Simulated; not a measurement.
# Magnetic state of 1 ML Fe on Au(111), fcc site, 1 substrate layers from several starts

Wanted: the moments of 1 ML Fe on Au(111), fcc site, 1 substrate layers and the energy of each order that was tried.

Program: an electronic-structure code. Level of theory: PBE; plane-wave spin-polarised DFT, collinear, PAW, relaxation of atoms; PAW set soft_1. Results are calculated unless marked as measured.

**1. Starting point**

The cell holds 2 atoms: 1 Au and 1 Fe. Cell: a = 2.878 Å, b = 2.878 Å, c = 16.127 Å, α = 90.0°, β = 90.0°, γ = 120.0°. pseudomorphic film on the measured substrate lattice, hard-sphere layer spacings, unrelaxed, 14 A of vacuum. Vacuum lies along c.

Structure file:

```cif
data_structure
_symmetry_space_group_name_H-M 'P 1'
_symmetry_Int_Tables_number 1
_cell_length_a 2.8779
_cell_length_b 2.8779
_cell_length_c 16.1269
_cell_angle_alpha 90.000
_cell_angle_beta 90.000
_cell_angle_gamma 120.000
_cell_volume 115.68
loop_
_atom_site_label
_atom_site_type_symbol
_atom_site_fract_x
_atom_site_fract_y
_atom_site_fract_z
_atom_site_occupancy
Au1 Au 0.00000 0.00000 0.43406 1
Fe2 Fe 0.66667 0.33333 0.56594 1
```

**2. A first, coarse relaxation**

The free atoms are relaxed at fixed cell.

input.yaml

```yaml
crystal:
  lattice:
    - [2.877925, 0.0, 0.0]
    - [-1.438962, 2.492356, 0.0]
    - [0.0, 0.0, 16.126871]
  atoms:
    - { symbol: Au, position: [0.0, 0.0, 0.434058] }
    - { symbol: Fe, position: [0.666667, 0.333333, 0.565942], spin: 2.8 }
magnetization:
  spin_polarized: true
kpoints:
  mp_grid: { grid: [10, 10, 1] }
hamiltonian:
  xc: pbe
  pseudopotentials: { kind: paw, paw: { folder: soft_1 } }
scf:
  occupations: { method: fermi_dirac, width: 0.1 }
  lower_state_search: "off"
relax:
  adjacent_minimum: "off"
  f_tol: 0.05
  max_steps: 40
```

Run with:

```bash
dft run input.yaml --threads 4 --pin off --max-ram 8192MiB --backend cpu --events-out ev --progress --plain --runs-dir out
```

Numbers of over 12 decimals in the logs are rounded to 6 here.

Output:

```text
Warning: the atoms were moved onto the symmetric positions of the space group found under crystal.symmetry.tolerance 1.0e-5 (fractional; no operation is sought that the atoms, as they stand in a round, miss by more than twice it, and no atom is moved by as much as it), and the run uses the moved positions. Before a round's move an operation carried an atom to 1.44e-6 Å from where it should land, the largest such dist [...]
Engine: dft, aarch64-unknown-linux-gnu
Pseudopotentials: kind: paw
Pseudopotential: Au, paw, valence charge 19, recommended cutoff 420 eV (normal), soft_1/Au.paw
Pseudopotential: Fe, paw, valence charge 16, recommended cutoff 420 eV (normal), soft_1/Fe.paw
Functional definition: PBE
  parameter kappa = 0.804
  parameter beta = 0.066725
  exchange = pbe_x(kappa = kappa, mu = beta*pi^2/3)
  correlation = pbe_c(beta = beta)
Crystal: 2 atoms, lattice volume = 115.675 Å³
Basis set: ecut = 420 eV, 2249 PW (Γ), exchange–correlation on 40×40×216 points (8 copies of the dense FFT grid, shifted against one another)
Bands: 23, of which v1, the nominal top of the filled ones, is band 18 counted from 1 (17 counted from 0)
Symmetry: 6 space group operations
Space group: P3m1 (ITA 156), of the structure as read, at distance tolerance 4.9e-5 Å
Magnetic group: BNS 156.49 (UNI 1279), of the structure as read, at distance tolerance 4.9e-5 Å
k-points: 14 of 100 (time reversal used)
Non-local potential: Au, projectors of the file, l = 0: 3, l = 1: 2, l = 2: 2, l = 3: 1
Non-local potential: Fe, projectors of the file, l = 0: 3, l = 1: 2, l = 2: 3, l = 3: 1
PAW form: soft (Blöchl's): semilocal exchange-correlation on the pseudo side does not see the compensation charge
PAW one-centre angular grid: Au, 590 points (default); XC on 64 Gauss nodes
PAW one-centre angular grid: Fe, 590 points (default); XC on 64 Gauss nodes
Initial density: superposition of atomic densities (neutral atoms: chi_scale 0, normalization atom)
Starting moments: Σ|m| = 2.8 μB on 1 of 2 sites
Initial wavefunctions: pseudopotential atomic-orbital guess
Functional: x = pbe(κ = 0.804, μ = 0.219515), c = pbe(β = 0.066725)
SCF iter   1: F=—  HF=-17632.716525 eV  |F-HF|=—  |Δ(HF+E_count)|=         —  Δρ=1.14e-1 (↑4.60e-2 ↓1.14e-1)  dr2=7.65e1  dr2_m=1.56e0  M=1.960 μB ∫|m|=2.008 μB  β_m=0.30  ethr=3.10e-3  ⟨swp⟩=6.7  Hψ=3051  notcnv=0
preconditioner: auto → LDOS  [metal: Δε(μ)=0.012 eV  Ē_g=6.687 eV  σ=0.100 eV  W_gap=0.03  n_scr=10 (ndim 8)  ℏωp=15.0 eV  f_vac=0.635  D(μ)=4.29/eV (n_scr^D=30)]
spin=Collinear: LDOS preconditioning applied to the charge; magnetization (m = ρ↑ − ρ↓) channel mixes plain (no charge-response kernel on spin).
SCF iter   2: F=—  HF=-17631.508502 eV  |F-HF|=—  |Δ(HF+E_count)|=    1.21e0  Δρ=7.32e-2 (↑4.62e-2 ↓7.32e-2)  dr2=4.53e1  dr2_m=2.19e-1  M=2.176 μB ∫|m|=2.252 μB  β_m=0.30  ethr=3.10e-3  ⟨swp⟩=2.7  Hψ=1242  notcnv=0  defer=2
SCF iter   3: F=—  HF=-17630.147297 eV  |F-HF|=—  |Δ(HF+E_count)|=    1.36e0  Δρ=3.53e-2 (↑3.53e-2 ↓1.08e-2)  dr2=5.41e0  dr2_m=3.29e-1  M=2.731 μB ∫|m|=2.813 μB  β_m=1.00  ethr=3.10e-3  ⟨swp⟩=2.8  Hψ=1130  notcnv=0  defer=2
SCF iter   4: F=—  HF=-17629.853183 eV  |F-HF|=—  |Δ(HF+E_count)|=   2.94e-1  Δρ=1.67e-2 (↑1.67e-2 ↓7.43e-3)  dr2=7.89e-1  dr2_m=1.26e-1  M=2.848 μB ∫|m|=3.004 μB  β_m=1.00  ethr=3.10e-3  ⟨swp⟩=2.9  Hψ=1239  notcnv=0  defer=2
SCF iter   5: F=—  HF=-17629.838206 eV  |F-HF|=—  |Δ(HF+E_count)|=   1.50e-2  Δρ=7.78e-3 (↑7.78e-3 ↓5.00e-3)  dr2=6.33e-2  dr2_m=3.54e-2  M=2.952 μB ∫|m|=3.134 μB  β_m=1.00  ethr=2.26e-3  ⟨swp⟩=1.9  Hψ=832  notcnv=0  defer=2
SCF iter   6: F=—  HF=-17629.879657 eV  |F-HF|=—  |Δ(HF+E_count)|=   4.15e-2  Δρ=4.33e-3 (↑3.13e-3 ↓4.33e-3)  dr2=1.72e-2  dr2_m=1.19e-2  M=3.041 μB ∫|m|=3.218 μB  β_m=0.30  ethr=1.81e-4  ⟨swp⟩=2.3  Hψ=880  notcnv=0  defer=2
Mixer restart at iter 6: flushing history
spin-set hold released at iteration 6 (site moments contracting): the magnetisation degrees of freedom join the quasi-Newton model from the next iteration; the mixer history was flushed
SCF iter   7: F=—  HF=-17629.932393 eV  |F-HF|=—  |Δ(HF+E_count)|=   5.27e-2  Δρ=4.76e-3 (↑2.85e-3 ↓4.76e-3)  dr2=2.18e-2  dr2_m=1.37e-2  M=3.073 μB ∫|m|=3.250 μB  β_m=0.59  ethr=4.91e-5  ⟨swp⟩=1.5  Hψ=827  notcnv=0  defer=1
SCF iter   8: F=—  HF=-17629.991948 eV  |F-HF|=—  |Δ(HF+E_count)|=   5.96e-2  Δρ=2.87e-3 (↑1.00e-3 ↓2.87e-3)  dr2=2.76e-2  dr2_m=3.38e-3  M=3.171 μB ∫|m|=3.343 μB  β_m=0.82  ethr=4.91e-5  ⟨swp⟩=2.0  Hψ=1298  notcnv=0  defer=1
SCF iter   9: F=—  HF=-17629.991358 eV  |F-HF|=—  |Δ(HF+E_count)|=   5.90e-4  Δρ=1.36e-3 (↑1.36e-3 ↓8.76e-4)  dr2=6.30e-3  dr2_m=1.13e-4  M=3.160 μB ∫|m|=3.342 μB  β_m=0.70  ethr=4.91e-5  ⟨swp⟩=1.8  Hψ=761  notcnv=0
[...]
SCF iter  12: F=-17629.990750 eV  HF=-17629.990762 eV  |F-HF|=1.12e-5  |Δ(HF+E_count)|=   2.78e-6  Δρ=9.23e-5 (↑9.23e-5 ↓8.04e-5)  dr2=1.96e-5  dr2_m=5.86e-6  M=3.133 μB ∫|m|=3.324 μB  ethr=1.79e-7  ⟨swp⟩=4.9  Hψ=2147  notcnv=0
SCF 1 converged in 12 iterations: F = -17629.990750 eV  dr2 = 1.96e-5
[...]
relax step   1: F+E_penalty+E_count = -17629.99075036 eV  Δ(F+E_penalty+E_count) = +0.000e0 eV  max|allowed force component| = 1.566e-1 eV/Å  Δτ_max = 0.0000 Å  (12 SCF iters, dr2 threshold 6.25e-5 eV, accepted)
[...]
Starting moments: Σ|m| = 2.8 μB on 1 of 2 sites; this step starts from the density that it was given
[...]
spin=Collinear: LDOS preconditioning applied to the charge; magnetization (m = ρ↑ − ρ↓) channel mixes plain (no charge-response kernel on spin).
[...]
SCF 2 converged in 8 iterations: F = -17629.993684 eV  dr2 = 6.49e-8
relax step   2: F+E_penalty+E_count = -17629.99368444 eV  Δ(F+E_penalty+E_count) = -2.934e-3 eV  max|allowed force component| = 1.167e-2 eV/Å  Δτ_max = 0.0178 Å  (8 SCF iters, accepted)
SCF converged after 8 iterations
Magnetization: 3.1147 μB (19.0573 up, 15.9427 down)
Absolute magnetization: 3.3187 μB (∫|ρ↑−ρ↓|, with the PAW one-centre terms)
Spin contamination: 0.1446 ħ² per cell (⟨S²⟩ above its minimum at these occupations)
Per-site moments (μB) at R_I (Å): [(0.035516, 1.124939), (3.077301, 1.124939)]
Free energy (F): -17629.993684 eV
Harris-Foulkes:  -17629.993684 eV  (|F-HF|=5.19e-8)
Internal energy: -17629.895498 eV  (E = F + TS)
E sigma→0 (E₀):  -17629.944591 eV
Entropy (-TS):   -0.098186 eV (-49.093 meV/atom)
Fermi energy:    1.624971 eV
--- Per-component energies (eV) ---
  E_band       = -1054.587960
  E_kinetic    = 900.609382
  E_local      = -27871.272161  (includes V_loc(G=0)·N_el)
  E_nonlocal   = 392.819804
  E_hartree    = 13323.441629
  E_xc         = -321.546380
  E_vxc        = -397.522835  (∫ρ·V_xc dr)
  E_paw        = -11116.445341  (= ΣΔE_a)
  E_vpaw       = -726.092562  (= ΣTr[D̂ρ^β])
  E_aug_tail   = 0.000641  (compensation charges beyond the density's cutoff)
  E_ewald      = 7062.496927
  E_smearing   = -0.098186  (= −TS)
  E_closure    = 0.000000  (closes the sum)
  Σ components = -17629.993684   (vs F -17629.993684, Δ=0.00e0)
--- Forces (eV/Å), atoms counted from 1 ---
  atom   1  Au    -0.00000000     0.00000000    -0.01164447
  atom   2  Fe    -0.00000000     0.00000000     0.01170205
  max |Σ_I F_I| component: 5.76e-5 eV/Å
--- Relaxed structure (2 steps of the walk, 2 accepted, 0 SCFs on fresh bases) ---
  F+E_penalty+E_count = -17629.99368444 eV   max|allowed force component| = 1.167e-2 eV/Å
  atoms:
    - { symbol: Au, position: [-1.8732745424605347e-17, -1.781664096389161e-17, 0.432954] }
    - { symbol: Fe, position: [0.666667, 0.333333, 0.567046] }
```

Elapsed: 3.8 s, on 4 threads of Arm Neoverse V2, shared host; peak memory 0.43 GiB; 13 s of CPU time.

Step by step:

```
step  energy less that of the first step (eV)  largest force component (eV/Å)
   1                                   0.0000                          0.1566
   2                                  -0.0029                          0.0117
```

Forces are held to the 6 operations that the run works with; a distortion that breaks them can't arise in this run.

The atoms that moved most (Å):

```
atom     dx     dy      dz  length
 Au1  0.000  0.000  -0.018   0.018
 Fe2  0.000  0.000   0.018   0.018
```

The relaxed structure:

```cif
data_structure
_symmetry_space_group_name_H-M 'P 1'
_symmetry_Int_Tables_number 1
_cell_length_a 2.8779
_cell_length_b 2.8779
_cell_length_c 16.1269
_cell_angle_alpha 90.000
_cell_angle_beta 90.000
_cell_angle_gamma 120.000
_cell_volume 115.68
loop_
_atom_site_label
_atom_site_type_symbol
_atom_site_fract_x
_atom_site_fract_y
_atom_site_fract_z
_atom_site_occupancy
Au1 Au 0.00000 0.00000 0.43295 1
Fe2 Fe 0.66667 0.33333 0.56705 1
```

The relaxation ends 1.5 meV an atom lower, with a largest force component of 0.012 eV/Å.

**3. Relaxation**

The relaxation goes on from the geometry reached so far.

input.yaml, the sections that differ from step 2:

```yaml
crystal:
  lattice:
    - [2.87792491, -2.9e-07, 0.0]
    - [-1.4389622, 2.49235622, 0.0]
    - [0.0, 0.0, 16.126871]
  atoms:
    - { symbol: Au, position: [0.0, 0.0, 0.43295363] }
    - { symbol: Fe, position: [0.66666667, 0.33333333, 0.56704637], spin: 2.8 }
kpoints:
  mp_grid: { grid: [16, 16, 1] }
relax:
  adjacent_minimum: "off"
  f_tol: 0.01
  max_steps: 60
# magnetization, hamiltonian, scf: as in step 2
```

Output:

```text
[...]
Crystal: 2 atoms, lattice volume = 115.675 Å³
Basis set: ecut = 420 eV, 2249 PW (Γ), exchange–correlation on 40×40×216 points (8 copies of the dense FFT grid, shifted against one another)
Bands: 23, of which v1, the nominal top of the filled ones, is band 18 counted from 1 (17 counted from 0)
[... 1 set-up line as in the run before ...]
[...]
k-points: 30 of 256 (time reversal used)
[...]
Starting moments: Σ|m| = 2.8 μB on 1 of 2 sites
[...]
SCF iter   1: F=—  HF=-17632.675114 eV  |F-HF|=—  |Δ(HF+E_count)|=         —  Δρ=1.16e-1 (↑4.69e-2 ↓1.16e-1)  dr2=7.92e1  dr2_m=1.64e0  M=1.872 μB ∫|m|=1.929 μB  β_m=0.30  ethr=3.10e-3  ⟨swp⟩=7.0  Hψ=6753  notcnv=0
[...]
SCF iter  13: F=-17630.006289 eV  HF=-17630.006289 eV  |F-HF|=5.10e-7  |Δ(HF+E_count)|=   2.05e-6  Δρ=1.93e-5 (↑1.05e-5 ↓1.93e-5)  dr2=1.82e-6  dr2_m=1.23e-7  M=3.129 μB ∫|m|=3.322 μB  ethr=7.14e-9  ⟨swp⟩=3.6  Hψ=5288  notcnv=0
SCF 1 converged in 13 iterations: F = -17630.006289 eV  dr2 = 1.82e-6
[...]
relax step   1: F+E_penalty+E_count = -17630.00628896 eV  Δ(F+E_penalty+E_count) = +0.000e0 eV  max|allowed force component| = 9.066e-3 eV/Å  Δτ_max = 0.0000 Å  (13 SCF iters, dr2 threshold 2.50e-6 eV, accepted)
[...]
SCF 2 converged in 4 iterations: F = -17630.006290 eV  dr2 = 1.93e-8
relax step   2: F+E_penalty+E_count = -17630.00628995 eV  Δ(F+E_penalty+E_count) = -9.954e-7 eV  max|allowed force component| = 9.114e-3 eV/Å  Δτ_max = 0.0000 Å  (4 SCF iters, accepted)
SCF converged after 4 iterations
Magnetization: 3.1289 μB (19.0645 up, 15.9355 down)
Absolute magnetization: 3.3229 μB (∫|ρ↑−ρ↓|, with the PAW one-centre terms)
[...]
Per-site moments (μB) at R_I (Å): [(0.043492, 1.124939), (3.083697, 1.124939)]
Free energy (F): -17630.006290 eV
[...]
Internal energy: -17629.912456 eV  (E = F + TS)
E sigma→0 (E₀):  -17629.959373 eV
Entropy (-TS):   -0.093834 eV (-46.917 meV/atom)
Fermi energy:    1.628559 eV
[...]
--- Forces (eV/Å), atoms counted from 1 ---
  atom   1  Au     0.00000000     0.00000000     0.00909847
  atom   2  Fe     0.00000000     0.00000000    -0.00912969
  max |Σ_I F_I| component: 3.12e-5 eV/Å
--- Relaxed structure (2 steps of the walk, 2 accepted, 0 SCFs on fresh bases) ---
  F+E_penalty+E_count = -17630.00628995 eV   max|allowed force component| = 9.114e-3 eV/Å
  atoms:
[...]
- { symbol: Fe, position: [0.666667, 0.333333, 0.56704637] }
```

Run time: 5.7 s. Hardware: 4 threads; peak memory 0.51 GiB; 22 s of CPU time.

Hardly anything moved in the relaxation; the energy changed by under 0.2 meV an atom.

**4. Order 1, typed as ferro +**

A self-consistent run from these starting moments shows which magnetic state they lead to.

All moments start parallel, the simplest order.

input.yaml: that of step 3 with these lines changed.

```diff
@@ -18,5 +18,6 @@
   lower_state_search: "off"
-relax:
-  adjacent_minimum: "off"
-  f_tol: 0.01
-  max_steps: 60
+checkpoint:
+  write: ground.run
+  compress: false
+  write_wavefunctions: false
+  write_every: 100000
```

Output:

```text
[...]
Crystal: 2 atoms, lattice volume = 115.675 Å³
Basis set: ecut = 420 eV, 2249 PW (Γ)
Bands: 23, of which v1, the nominal top of the filled ones, is band 18 counted from 1 (17 counted from 0)
[... 1 set-up line as in the run before ...]
[...]
k-points: 30 of 256 (time reversal used)
[...]
Starting moments: Σ|m| = 2.8 μB on 1 of 2 sites
[...]
SCF iter   1: F=—  HF=-17632.675119 eV  |F-HF|=—  |Δ(HF+E_count)|=         —  Δρ=1.16e-1 (↑4.69e-2 ↓1.16e-1)  dr2=7.92e1  dr2_m=1.64e0  M=1.872 μB ∫|m|=1.929 μB  β_m=0.30  ethr=3.10e-3  ⟨swp⟩=7.0  Hψ=6754  notcnv=0
[...]
SCF iter  15: F=-17630.006294 eV  HF=-17630.006294 eV  |F-HF|=8.73e-10  |Δ(HF+E_count)|=   3.08e-8  Δρ=2.25e-6 (↑1.44e-6 ↓2.25e-6)  dr2=1.10e-8  dr2_m=1.83e-9  M=3.129 μB ∫|m|=3.322 μB  ethr=2.86e-10  ⟨swp⟩=1.7  Hψ=3853  notcnv=0
SCF 1 converged in 15 iterations: F = -17630.006294 eV  dr2 = 1.10e-8
[...]
SCF converged after 15 iterations
Magnetization: 3.1289 μB (19.0644 up, 15.9356 down)
Absolute magnetization: 3.3229 μB (∫|ρ↑−ρ↓|, with the PAW one-centre terms)
[...]
Per-site moments (μB) at R_I (Å): [(0.043491, 1.124939), (3.083686, 1.124939)]
Free energy (F): -17630.006294 eV
[...]
Internal energy: -17629.912463 eV  (E = F + TS)
E sigma→0 (E₀):  -17629.959378 eV
Entropy (-TS):   -0.093831 eV (-46.916 meV/atom)
Fermi energy:    1.628508 eV
[...]
```

Elapsed: 4.4 s, on 4 threads; peak memory 0.48 GiB; 16 s of CPU time.

Reading the cycles: dr2 is the Hartree energy of the density residual (eV), the measure of convergence; HF is the Harris–Foulkes estimate of the energy, which meets the free energy F at convergence.

Site moment by atom:

```
atom  site moment (μB)
 Au1              0.04
 Fe2              3.08
```

The run ends ferromagnetic, with moments up to 3.08 μB.

**5. Start 2: antiferro q=(0,1/2,0) +−**

Wavevectors q are in fractions of the reciprocal vectors of the first cell as typed.

Opposed moments come next; the k mesh has the same density, so that energies compare.

This order needs a doubled cell of 4 atoms.

input.yaml, the sections that differ from step 4:

```yaml
crystal:
  lattice:
    - [2.87792491, -2.9e-07, 0.0]
    - [-2.8779244, 4.98471244, 0.0]
    - [0.0, 0.0, 16.126871]
  atoms:
    - { symbol: Au, position: [0.0, 0.0, 0.43295363] }
    - { symbol: Au, position: [0.0, 0.5, 0.43295363] }
    - { symbol: Fe, position: [0.66666667, 0.166666665, 0.56704637], spin: 2.8 }
    - { symbol: Fe, position: [0.66666667, 0.666666665, 0.56704637], spin: -2.8 }
kpoints:
  mp_grid: { grid: [16, 8, 1] }
# magnetization, hamiltonian, scf, checkpoint: as in step 4
```

Output:

```text
[...]
Crystal: 4 atoms, lattice volume = 231.350 Å³
Basis set: ecut = 420 eV, 4525 PW (Γ)
Bands: 46, of which v1, the nominal top of the filled ones, is band 35 counted from 1 (34 counted from 0)
Symmetry: 2 space group operations
[...]
k-points: 41 of 128 (time reversal used)
[...]
Starting moments: Σ|m| = 5.6 μB on 2 of 4 sites
Starting magnetic order: antiferromagnet; a translation exchanges its spin sublattices: spin-degenerate at every k-point
[...]
SCF iter   1: F=—  HF=-35265.146605 eV  |F-HF|=—  |Δ(HF+E_count)|=         —  Δρ=9.40e-2 (↑9.40e-2 ↓9.40e-2)  dr2=1.74e2  dr2_m=3.95e0  M=0.000 μB ∫|m|=3.344 μB  β_m=0.30  ethr=3.10e-3  ⟨swp⟩=8.0  Hψ=8314  notcnv=0  defer=28
[...]
SCF iter  21: F=-35259.753265 eV  HF=-35259.753265 eV  |F-HF|=5.11e-8  |Δ(HF+E_count)|=   2.05e-7  Δρ=3.78e-6 (↑3.78e-6 ↓3.78e-6)  dr2=7.75e-8  dr2_m=9.04e-9  M=0.000 μB ∫|m|=6.651 μB  ethr=1.43e-10  ⟨swp⟩=3.0  Hψ=4514  notcnv=0
SCF 1 converged in 21 iterations: F = -35259.753265 eV  dr2 = 7.75e-8
[...]
SCF converged after 21 iterations
Magnetization: 0.0000 μB (35.0000 up, 35.0000 down)
Absolute magnetization: 6.6538 μB (∫|ρ↑−ρ↓|, with the PAW one-centre terms)
[...]
Per-site moments (μB) at R_I (Å): [(0.019079, 1.124939), (-0.019079, 1.124939), (3.083039, 1.124939), (-3.083039, 1.124939)]
Free energy (F): -35259.753265 eV
[...]
Internal energy: -35259.541294 eV  (E = F + TS)
E sigma→0 (E₀):  -35259.647279 eV
Entropy (-TS):   -0.211971 eV (-52.993 meV/atom)
Fermi energy:    1.651402 eV
[...]
```

Elapsed: 12 s, on 4 threads; peak memory 0.82 GiB; 48 s of CPU time.

Site moment by atom:

```
atom  site moment (μB)
 Au1              0.02
 Au2             -0.02
 Fe3              3.08
 Fe4             -3.08
```

The run ends antiferromagnetic, with moments up to 3.08 μB, 64.8 meV an atom above the first run in free energy.

**6. Ranking**

Lowest of the starts tried; no proof of the ground state. Ranking, by row:

```
             typed order        final state  order kept  energy over the lowest (meV an atom)  energy (meV a magnetic atom)  largest moment (μB)  net moment (μB a cell)  atoms
                 ferro +      ferromagnetic         yes                                     0                             0                3.084                   3.129      2
antiferro q=(0,1/2,0) +-  antiferromagnetic         yes                                 64.83                         129.7                3.083                       0      4
```

**7. Results**

```yaml
lowest_state_found: ferromagnetic (typed ferro +)
largest_site_moment_in_that_state: 3.08 μB
net_moment_a_cell_in_that_state: 3.13 μB
next_state: antiferromagnetic, 130 meV a magnetic atom higher
```

**Reading.** Of the runs that finished, the ferromagnetic state from the start «ferro +» lies lowest, with moments up to 3.08 μB, 130 meV a magnetic atom below the next, an antiferromagnetic state. The moments on Fe change by no more than 1 % between the orders, so they keep their size.

**Limits.** Only free energies at a smearing of 0.1 eV are compared; with states at the Fermi level the differences shift at zero width. Only 2 distinct collinear end states were compared; further patterns, canted and longer-period orders are not in the ranking. The program's own search for lower states was off in the run that this rests on.

[Logs and program files are shortened in this print: banners, set-up blocks, solver, clock and traceback lines can be left out without a mark of their own.]

[Logs are printed without paths, hosts, clocks, repeated set-up lines and the standing remarks that a program may print on its own settings, such as how far it seeks lower states.]

[Hosts, paths, dates, database ids (printed as entryN), source tags and the programs' standing remarks are cut or masked in the printed files.]

[Where a cell is said to come from a database of computed structures, the database is the Materials Project.]
